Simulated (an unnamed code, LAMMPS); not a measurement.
# A ladder of settings on Zn2+ PF6- in diethyl carbonate and dimethoxyethane at 400 K (128 atoms), part 2 of 3

Aim: see how far forces, energy, pressure and gap of Zn2+ PF6- in diethyl carbonate and dimethoxyethane at 400 K (128 atoms) move when the settings change, and what each change costs. A setting counts as converged where the r.m.s. difference of forces stays under 1 % of the r.m.s. force.

unnamed code; Kohn-Sham DFT, PBE+D3(BJ), PAW (set soft_2), plane waves.

The cell: 25 C, 13 O, 60 H, 4 P, 24 F and 2 Zn. The network of contacts between molecules at the start is that of the classical potential that made the cell. The density was typed from a rule of thumb and may lie off the real one at this temperature. The Brillouin zone is sampled at Γ only, in a cell whose shortest periodic width is 11 Å.

So far. Step 4 (Functional r2SCAN+D3(BJ) (500 eV)): Forces differ from the reference by 200 meV/Å r.m.s., 18 % of their size; the pressure by -2.2 GPa and the gap by +0.54 eV. It took 58 s and 11 cycles; the reference's time can't be set against it, since the two runs asked for unlike analyses.

### Step 5. Support functions low

With localised support functions most steps grow linearly with size, though the diagonalisation grows faster unless the density matrix is cut; this run measures error and cost at this size.

This step: Kohn-Sham DFT, PBE+D3(BJ), PAW (set soft_2), localised support functions (low) (unnamed code).

input.yaml reads:

```yaml
crystal:
  lattice:
    - [11.43715, 0.0, 0.0]
    - [0.0, 11.43715, 0.0]
    - [0.0, 0.0, 11.43715]
  atoms:
    [... the 128 atom lines of step 3 ...]
kpoints:
  mp_grid: { grid: [1, 1, 1] }
hamiltonian:
  xc: pbe
  dispersion: d3bj
scf:
  occupations: { method: fixed }
  eigensolver: { kind: { support_functions: { accuracy: low } } }
  max_iter: 150
output:
  forces: true
  stress: true
  populations: true
  dos:
    method: { smearing: { sigma: 0.08 } }
    de: 0.1
    projected: { site_lists: { C: [C], F: [F], H: [H], O: [O], P: [P] } }
  eigenvalues: true
```

On the command line:

```
> dft run input.yaml --threads 4 --pin off --max-ram 8192MiB --backend cpu --events-out ev --progress --plain --runs-dir out
```

Numbers of over 12 decimals in the logs are rounded to 6 here.

Log:

```text
Warning: scf.eigensolver.kind.support_functions: disabling space-group detection — the functions' gradient is summed over unrotated k-points, so no spatial operation reduces the k-mesh or symmetrises the density; time reversal is kept, so that k and −k are solved as one point where they differ and the mesh holds both, and exact exchange and, on two spinor components, a DFT+U term hold to it where the run has them: [...]
settings of this run that can trade accuracy for cost: scf.eigensolver.kind.support_functions; scf.eigensolver.kind.support_functions.accuracy: low [...]
[...]
Crystal: 128 atoms, lattice volume = 1496.075 Å³
Basis set: ecut = 420 eV, 29279 PW (Γ), exchange–correlation on 180×180×180 points (8 copies of the dense FFT grid, shifted against one another)
Bands: 270, of which v1, the nominal top of the filled ones, is band 225 counted from 1 (224 counted from 0)
Symmetry: 1 space group operations
k-points: 1
[...]
SCF iter   1: F=—  HF=-43861.804897 eV  |F-HF|=—  |Δ(HF+E_count)|=         —  Δρ=3.05e-1  dr2=4.16e3  ethr=1.00e-1
[...]
SCF iter  18: F=—  HF=-43673.020356 eV  |F-HF|=—  |Δ(HF+E_count)|=   1.59e-3  Δρ=7.63e-5  dr2=5.12e-5  ethr=3.74e-8  κ⁻¹=2.5e-4(r=7)
SCF iter  19: F=-43673.021792 eV  HF=-43673.021818 eV  |F-HF|=2.64e-5  |Δ(HF+E_count)|=   1.46e-3  Δρ=4.17e-5  dr2=1.57e-5  ethr=1.14e-8
SCF 1 converged in 19 iterations: F = -43673.055913 eV  dr2 = 1.57e-5
[...]
output.dos: on the support functions the solved levels are converged up to 7.198 eV from the Fermi level, so that the curves end at 6.713 eV, below the run's highest bands: a larger scf.n_extra_bands or scf.max_iter (beside forces or a stress its default or more) can extend them
SCF converged after 19 iterations
Stability not checked: this state was not tested for a lower state beside it, because the mixer in use, unlike msr1, does not test its closes by its own steps (another_mixer; see scf.mixing.algorithm and scf.lower_state_search)
Free energy (F): -43673.055913 eV
[...]
Internal energy: -43673.055913 eV  (E = F + TS)
E sigma→0 (E₀):  -43673.055913 eV
Fermi energy:    -0.704598 eV
[...]
Σ components = -43673.055913   (vs F -43673.055913, Δ=0.00e0)
--- Forces (eV/Å), atoms counted from 1 ---
  atom   1  C      1.31402521     1.23838880     0.93247847
  atom   2  C      1.02390049     0.56898944    -0.98166450
  atom   3  O     -2.41993448    -2.27528078    -0.76928966
  atom   4  C      0.21632456     2.26281484    -1.05323607
[...]
atom 128  Zn    -1.46147553    -0.72638847    -0.20531581
  max |Σ_I F_I| component: 5.77e-3 eV/Å
--- Stress (GPa, compression-positive) ---
        3.170857      -1.380170       0.685732
       -1.380168       3.712854       0.093572
        0.685732       0.093572       4.685718
  P = ⅓ Tr σ = 3.8565 GPa (38.565 kbar)
--- Band table (eV) ---
[...]
--- Löwdin populations: 128 sites ---
  site symbol       q [e]
     0      C      4.4487
     1      C      4.0403
     2      O      6.2555
[...]
127     Zn     10.4331
  spilling = 0.012132 (of n_electrons = 450.000000)
[...]
```

Run time: 3.4 min. Hardware: 4 threads of Arm Neoverse V2, shared host; peak memory 3.6 GiB; 13 min of CPU time.

The program notes that the band table was not solved further than the SCF left it and it switched symmetry off.

Keys that differ from the reference: support_functions.accuracy = "low" and scf.max_iter = 150.

Forces differ from the reference by 5.3 meV/Å r.m.s., 0.47 % of their size, within a tolerance of 1 %; the energy by -4.8 meV/atom. It took 3.4 min and 19 cycles; the reference's time can't be set against it, since the two runs asked for unlike analyses.

### Step 6. Dispersion D3(BJ)+ATM

The three-body term is added to the pairwise D3(BJ) of the reference. Such a term doesn't depend on the density, so the levels stay.

This step: Kohn-Sham DFT, PBE+D3(BJ) with three-body term, PAW (set soft_2), plane waves (unnamed code).

input.yaml, the sections that differ from step 5:

```yaml
hamiltonian:
  xc: pbe
  dispersion: d3bjatm
scf:
  occupations: { method: fixed }
output:
  forces: true
  stress: true
  populations: true
  dos:
    method: { smearing: { sigma: 0.1 } }
    de: 0.1
    projected: { site_lists: { C: [C], F: [F], H: [H], O: [O], P: [P] } }
  eigenvalues: true
# crystal, kpoints: as in step 5
```

Log:

```text
[...]
Crystal: 128 atoms, lattice volume = 1496.075 Å³
Basis set: ecut = 420 eV, 29279 PW (Γ), exchange–correlation on 160×160×160 points (8 copies of the dense FFT grid, shifted against one another)
Bands: 353, of which v1, the nominal top of the filled ones, is band 225 counted from 1 (224 counted from 0)
Symmetry: 1 space group operations
[...]
k-points: 1
[...]
SCF iter   1: F=—  HF=-43672.399848 eV  |F-HF|=—  |Δ(HF+E_count)|=         —  Δρ=5.13e-3  dr2=6.28e-1  ethr=1.77e-3  ⟨swp⟩=5.0  Hψ=1364  notcnv=0  defer=125
[...]
SCF iter   9: F=—  HF=-43672.204514 eV  |F-HF|=—  |Δ(HF+E_count)|=   4.42e-8  Δρ=6.44e-6  dr2=5.22e-7  ethr=6.00e-10  ⟨swp⟩=3.0  Hψ=492  notcnv=0  defer=126
SCF iter  10: F=-43672.204514 eV  HF=-43672.204514 eV  |F-HF|=2.13e-8  |Δ(HF+E_count)|=   6.43e-8  Δρ=2.00e-6  dr2=6.09e-8  ethr=2.22e-11  ⟨swp⟩=20.0  Hψ=3104  notcnv=0
SCF 1 converged in 10 iterations: F = -43672.204514 eV  dr2 = 6.09e-8
[...]
SCF converged after 10 iterations
Free energy (F): -43672.204514 eV
[...]
Internal energy: -43672.204514 eV  (E = F + TS)
E sigma→0 (E₀):  -43672.204514 eV
Fermi energy:    -0.704629 eV
[...]
Σ components = -43672.204514   (vs F -43672.204514, Δ=0.00e0)
--- Forces (eV/Å), atoms counted from 1 ---
  atom   1  C      1.30957485     1.23261267     0.92286230
  atom   2  C      1.03329204     0.56860722    -0.97925298
  atom   3  O     -2.42018831    -2.27303297    -0.76837331
  atom   4  C      0.21107404     2.27113728    -1.04774193
[...]
atom 128  Zn    -1.45922850    -0.72741339    -0.20482222
  max |Σ_I F_I| component: 6.99e-5 eV/Å
--- Stress (GPa, compression-positive) ---
        3.242652      -1.389446       0.686194
       -1.389446       3.780866       0.096327
        0.686194       0.096326       4.757254
  P = ⅓ Tr σ = 3.9269 GPa (39.269 kbar)
--- Band table (eV) ---
[...]
--- Löwdin populations: 128 sites ---
  site symbol       q [e]
     0      C      4.4488
     1      C      4.0403
     2      O      6.2558
[...]
127     Zn     10.4329
  spilling = 0.012112 (of n_electrons = 450.000000)
```

Wall time 21 s (4 threads); peak memory 1.9 GiB.

Forces differ from the reference by 0.30 meV/Å r.m.s., 0.026 % of their size; the pressure by +0.051 GPa.

### Step 7. Accuracy high

The program's preset is set to high. The cutoff stays at 420 eV, so this doesn't test the plane-wave basis.

This step: Kohn-Sham DFT, PBE+D3(BJ), PAW (set soft_2), plane waves (unnamed code).

input.yaml, the sections that differ from step 6:

```yaml
hamiltonian:
  xc: pbe
  dispersion: d3bj
output:
  forces: true
  stress: true
  populations: true
  dos:
    method: { smearing: { sigma: 0.08 } }
    de: 0.1
    projected: { site_lists: { C: [C], F: [F], H: [H], O: [O], P: [P] } }
  eigenvalues: true
accuracy: high
# crystal, kpoints, scf: as in step 6
```

Log:

```text
[...]
Crystal: 128 atoms, lattice volume = 1496.075 Å³
Basis set: ecut = 420 eV, 29279 PW (Γ), exchange–correlation on 180×180×180 points (8 copies of the dense FFT grid, shifted against one another)
Bands: 353, of which v1, the nominal top of the filled ones, is band 225 counted from 1 (224 counted from 0)
Symmetry: 1 space group operations
[...]
k-points: 1
[...]
SCF iter   1: F=—  HF=-43672.637698 eV  |F-HF|=—  |Δ(HF+E_count)|=         —  Δρ=5.13e-3  dr2=6.28e-1  ethr=1.77e-3  ⟨swp⟩=5.0  Hψ=1364  notcnv=0  defer=125
[...]
SCF iter  12: F=—  HF=-43672.442428 eV  |F-HF|=—  |Δ(HF+E_count)|=   2.78e-9  Δρ=3.12e-7  dr2=1.54e-9  ethr=3.48e-12  ⟨swp⟩=2.0  Hψ=453  notcnv=0
SCF iter  13: F=-43672.442428 eV  HF=-43672.442428 eV  |F-HF|=2.62e-10  |Δ(HF+E_count)|=  8.73e-11  Δρ=1.84e-7  dr2=4.25e-10  ethr=1.00e-12  ⟨swp⟩=6.0  Hψ=1273  notcnv=0
SCF 1 converged in 13 iterations: F = -43672.442428 eV  dr2 = 4.25e-10
[...]
SCF converged after 13 iterations
Free energy (F): -43672.442428 eV
[...]
Internal energy: -43672.442428 eV  (E = F + TS)
E sigma→0 (E₀):  -43672.442428 eV
Fermi energy:    -0.704715 eV
[...]
Σ components = -43672.442428   (vs F -43672.442428, Δ=0.00e0)
--- Forces (eV/Å), atoms counted from 1 ---
  atom   1  C      1.30974592     1.23286418     0.92276571
  atom   2  C      1.03359314     0.56875648    -0.97927941
  atom   3  O     -2.41998163    -2.27324199    -0.76868888
  atom   4  C      0.21163267     2.27044176    -1.04772123
[...]
atom 128  Zn    -1.45878252    -0.72654434    -0.20432346
  max |Σ_I F_I| component: 9.83e-6 eV/Å
--- Stress (GPa, compression-positive) ---
        3.191569      -1.388163       0.686056
       -1.388162       3.729929       0.096514
        0.686056       0.096513       4.707592
  P = ⅓ Tr σ = 3.8764 GPa (38.764 kbar)
--- Band table (eV) ---
[...]
--- Löwdin populations: 128 sites ---
  site symbol       q [e]
     0      C      4.4488
     1      C      4.0403
     2      O      6.2558
[...]
127     Zn     10.4329
  spilling = 0.012112 (of n_electrons = 450.000000)
```

The job ended after 24 s (4 threads; peak memory 2 GiB; 93 s of CPU time).

Forces differ from the reference by 0.013 meV/Å r.m.s., 0.0011 % of their size, well within a tolerance of 1 %.

### Step 8. Changed: scf.n_extra_bands = 16

Changed here: scf.n_extra_bands = 16.

input.yaml, the sections that differ from step 7:

```yaml
scf:
  occupations: { method: fixed }
  n_extra_bands: 16
output:
  forces: true
  stress: true
  populations: intrinsic
  dos:
    method: { smearing: { sigma: 0.1 } }
    de: 0.1
    projected: { site_lists: { C: [C], F: [F], H: [H], O: [O], P: [P] } }
  eigenvalues: true
# crystal, kpoints, hamiltonian: as in step 7
# accuracy: removed
```

Log:

```text
[...]
Crystal: 128 atoms, lattice volume = 1496.075 Å³
Basis set: ecut = 420 eV, 29279 PW (Γ), exchange–correlation on 160×160×160 points (8 copies of the dense FFT grid, shifted against one another)
Bands: 241, of which v1, the nominal top of the filled ones, is band 225 counted from 1 (224 counted from 0)
Symmetry: 1 space group operations
[...]
k-points: 1
[...]
SCF iter   1: F=—  HF=-43672.635774 eV  |F-HF|=—  |Δ(HF+E_count)|=         —  Δρ=5.12e-3  dr2=6.27e-1  ethr=1.77e-3  ⟨swp⟩=6.0  Hψ=1032  notcnv=0  defer=14
[...]
SCF iter  10: F=—  HF=-43672.442429 eV  |F-HF|=—  |Δ(HF+E_count)|=   3.89e-7  Δρ=3.85e-6  dr2=3.14e-7  ethr=4.40e-10  ⟨swp⟩=3.0  Hψ=469  notcnv=0  defer=12
SCF iter  11: F=-43672.442428 eV  HF=-43672.442428 eV  |F-HF|=7.41e-8  |Δ(HF+E_count)|=   6.52e-8  Δρ=2.49e-6  dr2=8.96e-8  ethr=2.22e-11  ⟨swp⟩=20.0  Hψ=1859  notcnv=0
SCF 1 converged in 11 iterations: F = -43672.442428 eV  dr2 = 8.96e-8
[...]
SCF converged after 11 iterations
Free energy (F): -43672.442428 eV
[...]
Internal energy: -43672.442428 eV  (E = F + TS)
E sigma→0 (E₀):  -43672.442428 eV
Fermi energy:    -0.704696 eV
[...]
Σ components = -43672.442428   (vs F -43672.442428, Δ=0.00e0)
--- Forces (eV/Å), atoms counted from 1 ---
  atom   1  C      1.30974136     1.23287268     0.92276440
  atom   2  C      1.03356526     0.56875905    -0.97926450
  atom   3  O     -2.41992390    -2.27325532    -0.76869620
  atom   4  C      0.21167362     2.27045706    -1.04770496
[...]
atom 128  Zn    -1.45876244    -0.72654097    -0.20430497
  max |Σ_I F_I| component: 6.87e-5 eV/Å
--- Stress (GPa, compression-positive) ---
        3.191587      -1.388163       0.686047
       -1.388162       3.729944       0.096518
        0.686047       0.096518       4.707600
  P = ⅓ Tr σ = 3.8764 GPa (38.764 kbar)
--- Band table (eV) ---
[...]
--- intrinsic populations: 128 sites ---
  site symbol       q [e]
     0      C      4.5245
     1      C      4.1160
     2      O      6.3088
[...]
127     Zn     10.4462
  spilling = 0.000000 (of n_electrons = 450.000000)
```

It took 16 s on 4 threads; peak memory 1.6 GiB; 61 s of CPU time.

Forces differ from the reference by 0.018 meV/Å r.m.s., 0.0016 % of their size, well within a tolerance of 1 %.

### Step 9. What each setting buys

Each row is set against the plane-wave reference (Kohn-Sham DFT, PBE+D3(BJ), PAW (set soft_2), plane waves; r.m.s. force component 1.13 eV/Å). Energies are set beside the reference only for runs with its functional, potentials and electron count. Times are for 4 threads of Arm Neoverse V2, shared host. The reference's time includes grids, which some other runs skip.

| run | Δ force, r.m.s. (meV/Å) | share of r.m.s. force (%) | Δ energy (meV/atom) | Δ pressure (GPa) | Δ gap (eV) | cycles | time | host memory (GiB) |
| --- | --- | --- | --- | --- | --- | --- | --- | --- |
| reference | - | - | - | - | - | 10 | 22 s | 1.9 |
| functional r2SCAN+D3(BJ) (500 eV) | 200 | 17.7 | - | -2.25 | 0.545 | 11 | 58 s | 4.3 |
| support functions low | 5.33 | 0.470 | -4.79 | -0.0199 | -0.001 | 19 | 3.4 min | 3.6 |
| dispersion D3(BJ)+ATM | 0.298 | 0.0263 | - | 0.0506 | 0 | 10 | 21 s | 1.9 |
| accuracy high | 0.013 | 0.0011 | 0 | 0 | 1.0e-4 | 13 | 24 s | 2.0 |
| scf.n_extra_bands = 16 | 0.018 | 0.0016 | 0 | 0 | 0 | 11 | 16 s | 1.6 |

### Step 10. The reference in detail

With the settings judged, the reference run is read for its physics.

Neighbours are counted within 1.34 Å (H-C), 1.85 Å (C-C), 1.73 Å (C-O), 2.00 Å (F-P), 2.12 Å (F-Zn), 2.43 Å (O-Zn).

Length of the force by element and coordination:

| element | coordination | atoms | mean length of the force (eV/Å) | spread | least | most |
| --- | --- | --- | --- | --- | --- | --- |
| C | all | 25 | 2.31 | 0.930 | 0.824 | 4.37 |
| C | 3 | 1 | 2.51 | 0 | 2.51 | 2.51 |
| C | 4 | 24 | 2.30 | 0.949 | 0.824 | 4.37 |
| F | all | 24 | 1.69 | 0.773 | 0.428 | 3.99 |
| F | 1 | 23 | 1.73 | 0.765 | 0.428 | 3.99 |
| F | 2 | 1 | 0.782 | 0 | 0.782 | 0.782 |
| H | all | 60 | 1.09 | 0.656 | 0.279 | 3.64 |
| O | all | 13 | 2.90 | 0.786 | 1.56 | 4.04 |
| O | 2 | 4 | 3.16 | 0.770 | 1.85 | 3.78 |
| O | 3 | 9 | 2.78 | 0.765 | 1.56 | 4.04 |
| P | all | 4 | 2.67 | 1.48 | 1.49 | 5.20 |
| Zn | all | 2 | 1.51 | 0.137 | 1.37 | 1.64 |
| Zn | 5 | 1 | 1.64 | 0 | 1.64 | 1.64 |
| Zn | 6 | 1 | 1.37 | 0 | 1.37 | 1.37 |

Löwdin charges by element and coordination (they lack the spilled electrons, 0.043 e an atom on average):

| element | coordination | atoms | mean charge (e) | spread | least | most |
| --- | --- | --- | --- | --- | --- | --- |
| C | all | 25 | -0.135 | 0.210 | -0.468 | 0.721 |
| C | 3 | 1 | 0.721 | 0 | 0.721 | 0.721 |
| C | 4 | 24 | -0.171 | 0.119 | -0.468 | -0.0391 |
| F | all | 24 | -0.482 | 0.015 | -0.517 | -0.441 |
| F | 1 | 23 | -0.482 | 0.0152 | -0.517 | -0.441 |
| F | 2 | 1 | -0.488 | 0 | -0.488 | -0.488 |
| H | all | 60 | 0.206 | 0.017 | 0.166 | 0.244 |
| O | all | 13 | -0.378 | 0.068 | -0.508 | -0.223 |
| O | 2 | 4 | -0.337 | 0.111 | -0.508 | -0.223 |
| O | 3 | 9 | -0.397 | 0.0094 | -0.413 | -0.385 |
| P | all | 4 | 2.46 | 0.0097 | 2.45 | 2.48 |
| Zn | all | 2 | 1.56 | 0.0071 | 1.55 | 1.57 |
| Zn | 5 | 1 | 1.57 | 0 | 1.57 | 1.57 |
| Zn | 6 | 1 | 1.55 | 0 | 1.55 | 1.55 |

States in the cell by windows of 1 eV, zero at the Fermi level; the larger projections on atomic orbitals stand beside the total:

| from (eV) | to (eV) | total | F p | C p | O p | H s | C s |
| --- | --- | --- | --- | --- | --- | --- | --- |
| -18 | -15 | 0.0 | 0.0 | 0.0 | 0.0 | 0.0 | 0.0 |
| -15 | -14 | 3.3 | 0.0 | 0.4 | 0.5 | 0.6 | 1.6 |
| -14 | -13 | 8.8 | 0.0 | 0.8 | 1.5 | 1.6 | 4.5 |
| -13 | -12 | 6.5 | 0.0 | 0.4 | 1.1 | 1.6 | 2.9 |
| -12 | -11 | 12.8 | 0.1 | 0.9 | 2.2 | 3.4 | 5.2 |
| -11 | -10 | 12.7 | 2.2 | 1.5 | 1.8 | 2.2 | 2.8 |
| -10 | -9 | 12.1 | 2.6 | 1.6 | 1.7 | 1.7 | 1.9 |
| -9 | -8 | 8.3 | 1.3 | 2.1 | 2.3 | 0.9 | 0.4 |
| -8 | -7 | 37.4 | 10.3 | 9.8 | 7.5 | 3.7 | 1.0 |
| -7 | -6 | 29.7 | 8.2 | 7.9 | 6.7 | 2.8 | 0.4 |
| -6 | -5 | 43.2 | 17.2 | 10.2 | 6.1 | 4.9 | 0.5 |
| -5 | -4 | 54.9 | 20.1 | 13.8 | 4.0 | 6.9 | 0.2 |
| -4 | -3 | 54.2 | 25.9 | 13.9 | 4.1 | 7.8 | 0.2 |
| -3 | -2 | 39.8 | 24.3 | 5.5 | 4.1 | 3.3 | 0.1 |
| -2 | -1 | 43.0 | 21.1 | 3.9 | 12.0 | 3.9 | 0.1 |
| -1 | 0 | 8.3 | 0.2 | 1.0 | 5.0 | 1.5 | 0.0 |
| 0 | 1 | 0.9 | 0.0 | 0.1 | 0.7 | 0.2 | 0.0 |
| 1 | 3 | 0.0 | 0.0 | 0.0 | 0.0 | 0.0 | 0.0 |
| 3 | 4 | 0.6 | 0.0 | 0.3 | 0.2 | 0.0 | 0.0 |
| 4 | 5 | 5.5 | 0.0 | 1.8 | 0.6 | 0.9 | 0.5 |

With fixed occupations the program's Fermi level is the highest filled level; weight inside the gap is the broadening of levels at its edges.

Between -26 and -18 eV lie 72 more states.

Not all projections were asked for or kept, so they needn't add up to the total.

The levels nearest the highest filled one (over half full), pooled over k-points and spins:

| level less the highest filled one (eV) | occupation |
| --- | --- |
| -1.12 | 2 |
| -0.950 | 2 |
| -0.919 | 2 |
| -0.792 | 2 |
| -0.514 | 2 |
| 0 | 2 |
| 4.07 | 0 |
| 4.63 | 0 |
| 4.79 | 0 |
| 5.21 | 0 |
| 5.34 | 0 |
| 5.43 | 0 |

Valence density in the ac plane at fractional y = 0.457, with atoms of O and H and C and F and Zn within 0.2 Å of it. It is the smooth field of the valence electrons, not physical close to the nuclei.

Values in units of 1e0 e/Å³, 13 rows by 16 columns, each cell a mean:
```
0.1 0.6 0.7 0.5 0.2 0.0 0.0 0.0 0.0 0.0 0.0 0.1 0.0 0.0 0.0 0.0
0.1 0.8 1.8 1.2 0.4 0.0 0.0 0.0 0.0 0.0 1.0 2.6 0.4 0.2 0.1 0.0
0.0 0.3 1.4 0.4 0.0 0.0 0.0 0.0 0.0 0.1 0.9 2.3 0.4 0.3 0.2 0.0
0.1 0.1 0.1 0.1 0.0 0.0 0.0 0.0 0.0 0.0 0.1 0.7 0.7 0.1 0.1 0.1
0.6 0.1 0.0 0.0 0.0 0.0 0.0 0.0 0.0 0.0 0.1 1.0 1.1 0.1 0.1 0.6
1.4 0.4 0.0 0.0 0.0 0.0 0.0 0.0 0.0 0.0 0.0 0.2 0.6 0.5 0.2 0.9
0.3 0.1 0.0 0.0 0.0 0.0 0.0 0.0 0.0 0.0 0.1 0.4 9.6 7.7 0.4 0.3
0.0 0.0 0.3 1.2 0.4 0.2 0.3 0.1 0.0 0.0 0.0 0.1 0.9 0.8 0.1 0.1
0.0 0.0 0.4 2.1 0.8 1.2 3.1 0.4 0.0 0.0 0.1 0.3 3.3 2.9 0.2 0.0
0.0 0.1 0.1 0.4 0.7 0.4 0.5 0.1 0.0 0.1 0.9 0.9 1.8 1.7 0.5 0.2
0.0 0.0 0.1 2.2 7.0 0.7 0.0 0.0 0.0 0.1 0.6 0.4 0.2 0.2 0.8 0.7
0.0 0.0 0.0 0.5 1.3 0.2 0.0 0.0 0.0 0.0 0.0 0.0 0.0 0.0 0.1 0.1
0.0 0.0 0.0 0.0 0.0 0.0 0.0 0.0 0.0 0.0 0.0 0.0 0.0 0.0 0.0 0.0
```
Columns run along a (11.4 Å), rows up along c (11.4 Å). Atoms in or near the plane, at fractional coordinates: O at (0.80, 0.31), H at (0.64, 0.22), H at (0.94, 0.18), C at (0.15, 0.87), H at (0.24, 0.91), H at (0.15, 0.79), F at (0.26, 0.17), Zn at (0.80, 0.49).

Electrostatic potential energy in the ac plane at fractional y = 0.457, with atoms of O and H and C and F and Zn within 0.2 Å of it. With pseudopotentials it is smooth inside the atoms' cores, unlike the true potential.

Values in eV, 13 rows by 16 columns, each cell a mean:
```
  4  -7  -5  -2  -2   4   5   5   6   6   6   6   6   6   6   5
  4  -9 -35 -18  -7   4   5   6   6   6  -3 -17   2   5   6   6
  5   1 -23  -1   5   5   5   6   6   6  -3 -18   0   4   5   6
  3   4   1   4   5   5   6   6   6   6   5  -1  -1   5   5   3
 -9   2   4   5   5   6   6   6   6   6   6  -3  -5   4   3  -5
-27  -1   4   5   6   6   6   5   5   5   5   2 -10  -9  -1 -16
  0   4   5   6   6   6   6   5   4   5   5  -6 -33 -31  -5   0
  5   5   4  -7   2   5   4   5   4   5   5   1 -12 -11   2   4
  6   6   2 -21 -10  -8 -23   3   5   5   4   0 -25 -22   3   5
  5   6   4  -3  -9   1   2   6   5   2 -12 -11 -17 -15  -3   3
  4   6   6 -12 -33  -1   6   6   5   2  -9   0   1   0 -10 -14
  4   5   6   2  -7   5   6   6   5   5   5   5   5   4   3   3
  4   4   5   5   5   6   5   5   6   6   6   6   6   5   5   5
```
Columns run along a (11.4 Å; values clipped at the 3rd and 97th percentile), rows up along c (11.4 Å). Atoms in or near the plane, at fractional coordinates: O at (0.80, 0.31), H at (0.64, 0.22), H at (0.94, 0.18), C at (0.15, 0.87), H at (0.24, 0.91), H at (0.15, 0.79), F at (0.26, 0.17), Zn at (0.80, 0.49).

Mean Löwdin charges: C -0.14, F -0.48, H +0.21, O -0.38, P +2.46, Zn +1.56 e (they miss 1.2 % of the electrons, so they add up to more than the cell's charge).

(Part 2 of 3 ends here.)

[Logs are printed without paths, hosts, clocks, repeated set-up lines and the standing remarks that a program may print on its own settings, such as how far it seeks lower states.]

[Hosts, paths, dates, database ids (printed as entryN), source tags and the programs' standing remarks are cut or masked in the printed files.]
